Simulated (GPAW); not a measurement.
# Work function of 2H-CrOS monolayer at several levels, part 2 of 4

How far do functional and basis move the work function of 2H-CrOS monolayer?

GPAW 26.7.0; GPAW, PAW setups; layer in a repeated cell with vacuum, relaxation of atoms and in-plane cell (the session's first sound run).

So far, upper work function (eV): step 3 (plane waves, PBE) 7.07.

## (4) Self-consistent run: xc = "LDA"

Level of this step: GPAW, PAW setups; slab in vacuum (GPAW).

The same geometry under LDA, to see how far the functional moves the levels against the vacuum.

run.py reads:

```python
import json
import numpy as np
from ase import Atoms
from gpaw import GPAW, PW

slab = Atoms(
    ['S', 'Cr', 'O'],
    positions=[
        [0.00000, 1.62901, 9.00000],
        [-0.00000, -0.00000, 10.56753],
        [0.00000, 1.62901, 11.65152]],
    cell=[[2.82154, 0.0, 0.0], [-1.41077, 2.44353, 0.0], [0.0, 0.0, 20.6515]],
    pbc=[True, True, False])

slab.calc = GPAW(mode=PW(500), xc='LDA', kpts={'size': (12, 12, 1), 'gamma': True},
                 occupations={'name': 'fermi-dirac', 'width': 0.05}, nbands='160%',
                 convergence={'density': 1e-05}, maxiter=200,
                 poissonsolver={'dipolelayer': 'xy'},
                 symmetry={'tolerance': 1e-3}, txt='slab.txt')
result = {}
energy = slab.get_potential_energy()
fermi = slab.calc.get_fermi_level()
v = slab.calc.get_electrostatic_potential().mean((0, 1)) - fermi
n = slab.calc.get_pseudo_density().mean((0, 1))
L = slab.cell[2, 2]
z = np.arange(len(v)) * L / len(v)
low, high = slab.positions[:, 2].min(), slab.positions[:, 2].max()
below, above = np.interp([low - 6.8, high + 6.8], z, v)
slopes = [np.interp(x, z, np.gradient(v, z)) for x in (low - 6.8, high + 6.8)]
eps = np.array([[slab.calc.get_eigenvalues(k, s) for k in range(len(slab.calc.get_ibz_k_points()))]
                for s in range(slab.calc.get_number_of_spins())]) - fermi
top, bottom = eps[eps < 0].max(), eps[eps > 0].min()
dipole = slab.get_dipole_moment()[2]
print(f'energy {energy:.4f} eV, Fermi level {fermi:.4f} eV, dipole {dipole:.5f} e A')
print(f'potential 6.8 A off the faces, from the Fermi level: lower {below:.4f} eV, upper {above:.4f} eV')
print(f'slope of the potential there: lower {slopes[0]:.5f}, upper {slopes[1]:.5f} eV/A')
print(f'nearest levels on the mesh: {top:.4f} and {bottom:.4f} eV')
print('magnetic moment', round(slab.get_magnetic_moment(), 3))
result.update(energy=energy, fermi=fermi, dipole=dipole, below=below, above=above, slopes=slopes, edges=[top, bottom],
              z=z.tolist(), v=v.tolist(), n=n.tolist(), positions=slab.positions.tolist(),
              forces=slab.get_forces(apply_constraint=False).tolist(), moments=slab.get_magnetic_moments().tolist())
json.dump(result, open('result.json', 'w'))
```

Started as:

```sh
$ OMP_NUM_THREADS=1 OPENBLAS_NUM_THREADS=1 python run.py
```

The log of the run:

```text
energy -24.0972 eV, Fermi level -2.5375 eV, dipole -0.10083 e A
potential 6.8 A off the faces, from the Fermi level: lower 4.7722 eV, upper 7.4155 eV
slope of the potential there: lower -0.00117, upper 0.00071 eV/A
nearest levels on the mesh: -0.1194 and 0.1483 eV
magnetic moment 0.0
```

Run time: 20 s. Hardware: 1 thread of Intel Xeon Platinum 8375C at 2.90GHz (Ice Lake), shared host; peak memory 0.19 GiB.

This step gave:

| Property | Result |
| --- | --- |
| dipole along the normal | -0.1008 e·Å |
| levels nearest the Fermi level on the mesh | -0.1194, 0.1483 eV from the Fermi level |
| upper work function | 7.415 eV |
| lower work function | 4.772 eV |

The electrostatic potential energy of an electron (without an applied field's), less the Fermi level, planar mean by z:

```
z (Å)  electrostatic potential energy of an electron (without an applied field's), less the Fermi level, planar mean (eV)
  0.0                                                                                                                6.09
  0.5                                                                                                                4.77
  1.0                                                                                                                4.77
  1.5                                                                                                                4.77
  2.0                                                                                                                4.77
  2.5                                                                                                                4.77
  3.0                                                                                                                4.77
  3.5                                                                                                                4.77
  4.0                                                                                                                4.77
  4.5                                                                                                                4.77
  5.0                                                                                                                4.77
  5.5                                                                                                                4.77
  6.0                                                                                                                4.76
  6.5                                                                                                                4.75
  7.0                                                                                                                4.65
  7.5                                                                                                                4.19
  8.0                                                                                                                1.92
  8.5                                                                                                               -7.89
  9.0                                                                                                               -25.8
  9.5                                                                                                               -9.84
 10.0                                                                                                               -8.31
 10.5                                                                                                               -19.0
 11.0                                                                                                               -11.1
 11.5                                                                                                               -10.9
 12.0                                                                                                               -1.00
 12.5                                                                                                                6.21
 13.0                                                                                                                7.24
 13.5                                                                                                                7.39
 14.0                                                                                                                7.41
 14.5                                                                                                                7.41
 15.0                                                                                                                7.41
 15.5                                                                                                                7.41
 16.0                                                                                                                7.41
 16.5                                                                                                                7.42
 17.0                                                                                                                7.42
 17.5                                                                                                                7.42
 18.0                                                                                                                7.42
 18.5                                                                                                                7.42
 19.0                                                                                                                7.42
 19.5                                                                                                                7.42
 20.0                                                                                                                7.42
 20.5                                                                                                                6.67
```

Pseudo valence density, planar mean against z:

z (Å), pseudo valence density, planar mean (e/Å³) and a bar:
```
     0.00       0.00 
     0.57       0.00 
     1.15       0.00 
     1.72       0.00 
     2.29       0.00 
     2.68       0.00 
     3.25       0.00 
     3.82       0.00 
     4.40       0.00 
     4.97       0.00 
     5.55       0.00 
     6.12       0.00 
     6.69       0.00 
     7.27       0.02 
     7.65       0.05 #
     8.22       0.27 ########
     8.80       0.50 ##############
     9.37       0.61 #################
     9.94       0.48 ##############
    10.52       0.68 ###################
    11.09       0.63 ##################
    11.66       1.05 ##############################
    12.24       0.28 ########
    12.81       0.03 #
    13.19       0.01 
    13.77       0.00 
    14.34       0.00 
    14.91       0.00 
    15.49       0.00 
    16.06       0.00 
    16.64       0.00 
    17.21       0.00 
    17.78       0.00 
    18.17       0.00 
    18.74       0.00 
    19.31       0.00 
    19.89       0.00 
    20.46       0.00
```

Force by atom:

```
atom  x (eV/Å)  y (eV/Å)  z (eV/Å)  size
  S1      0.00      0.00      0.78  0.78
 Cr2      0.00      0.00      0.24  0.24
  O3      0.00      0.00     -1.00  1.00
```

The upper face's work function is 7.415 eV, against 7.073 eV in the first plane-wave PBE run at this geometry.

## (5) OptPBE vdW: xc = "optPBE-vdW"

The same geometry under optPBE-vdW, to see how far the functional moves the levels against the vacuum (the van der Waals functionals take revPBE setups).

run.py, as its differences from that of step 4:

```diff
@@ -14,3 +14,3 @@
 
-slab.calc = GPAW(mode=PW(500), xc='LDA', kpts={'size': (12, 12, 1), 'gamma': True},
+slab.calc = GPAW(mode=PW(500), xc='optPBE-vdW', kpts={'size': (12, 12, 1), 'gamma': True},
                  occupations={'name': 'fermi-dirac', 'width': 0.05}, nbands='160%',
```

The log of the run:

```text
energy -37.4204 eV, Fermi level -2.4961 eV, dipole -0.09958 e A
potential 6.8 A off the faces, from the Fermi level: lower 4.7835 eV, upper 7.3938 eV
slope of the potential there: lower -0.00119, upper 0.00072 eV/A
nearest levels on the mesh: -0.1258 and 0.1498 eV
magnetic moment 0.0
```

The job ended after 24 s (1 thread; peak memory 0.32 GiB).

Numbers from this step:

```yaml
dipole_along_the_normal: -0.09958 e·Å
levels_nearest_the_fermi_level_on_the_mesh: -0.1258, 0.1498 eV from the Fermi level
upper_work_function: 7.394 eV
lower_work_function: 4.783 eV
```

The upper face's work function is 7.394 eV, against 7.073 eV in the first plane-wave PBE run at this geometry.

## (6) Self-consistent run: xc = "RPBE"

The same geometry under RPBE, to see how far the functional moves the levels against the vacuum.

run.py, as its differences from that of step 5:

```diff
@@ -14,3 +14,3 @@
 
-slab.calc = GPAW(mode=PW(500), xc='optPBE-vdW', kpts={'size': (12, 12, 1), 'gamma': True},
+slab.calc = GPAW(mode=PW(500), xc='RPBE', kpts={'size': (12, 12, 1), 'gamma': True},
                  occupations={'name': 'fermi-dirac', 'width': 0.05}, nbands='160%',
```

The log of the run:

```text
energy -20.0551 eV, Fermi level -2.1364 eV, dipole -0.09563 e A
potential 6.8 A off the faces, from the Fermi level: lower 4.4299 eV, upper 6.9368 eV
slope of the potential there: lower -0.00115, upper 0.00070 eV/A
nearest levels on the mesh: -0.1270 and 0.1549 eV
magnetic moment 0.0
```

Wall time 16 s (1 thread); peak memory 0.19 GiB.

Numbers from this step:

| Quantity | Value |
| --- | --- |
| dipole along the normal | -0.09563 e·Å |
| levels nearest the Fermi level on the mesh | -0.1270, 0.1549 eV from the Fermi level |
| upper work function | 6.937 eV |
| lower work function | 4.430 eV |

The electrostatic potential energy of an electron (without an applied field's), less the Fermi level, planar mean by z:

```
z (Å)  electrostatic potential energy of an electron (without an applied field's), less the Fermi level, planar mean (eV)
  0.0                                                                                                                5.68
  0.5                                                                                                                4.43
  1.0                                                                                                                4.43
  1.5                                                                                                                4.43
  2.0                                                                                                                4.43
  2.5                                                                                                                4.43
  3.0                                                                                                                4.43
  3.5                                                                                                                4.43
  4.0                                                                                                                4.43
  4.5                                                                                                                4.43
  5.0                                                                                                                4.43
  5.5                                                                                                                4.43
  6.0                                                                                                                4.42
  6.5                                                                                                                4.40
  7.0                                                                                                                4.31
  7.5                                                                                                                3.86
  8.0                                                                                                                1.66
  8.5                                                                                                               -8.13
  9.0                                                                                                               -26.1
  9.5                                                                                                               -10.2
 10.0                                                                                                               -8.70
 10.5                                                                                                               -19.4
 11.0                                                                                                               -11.5
 11.5                                                                                                               -11.3
 12.0                                                                                                               -1.42
 12.5                                                                                                                5.73
 13.0                                                                                                                6.75
 13.5                                                                                                                6.90
 14.0                                                                                                                6.93
 14.5                                                                                                                6.93
 15.0                                                                                                                6.94
 15.5                                                                                                                6.94
 16.0                                                                                                                6.94
 16.5                                                                                                                6.94
 17.0                                                                                                                6.94
 17.5                                                                                                                6.94
 18.0                                                                                                                6.94
 18.5                                                                                                                6.94
 19.0                                                                                                                6.94
 19.5                                                                                                                6.94
 20.0                                                                                                                6.94
 20.5                                                                                                                6.23
```

The upper face's work function is 6.937 eV, against 7.073 eV in the first plane-wave PBE run at this geometry.

(Continued in part 3 of 4.)

[Logs are printed without paths, hosts, clocks, repeated set-up lines and the standing remarks that a program may print on its own settings, such as how far it seeks lower states.]

[Hosts, paths, dates, database ids (printed as entryN), source tags and the programs' standing remarks are cut or masked in the printed files.]
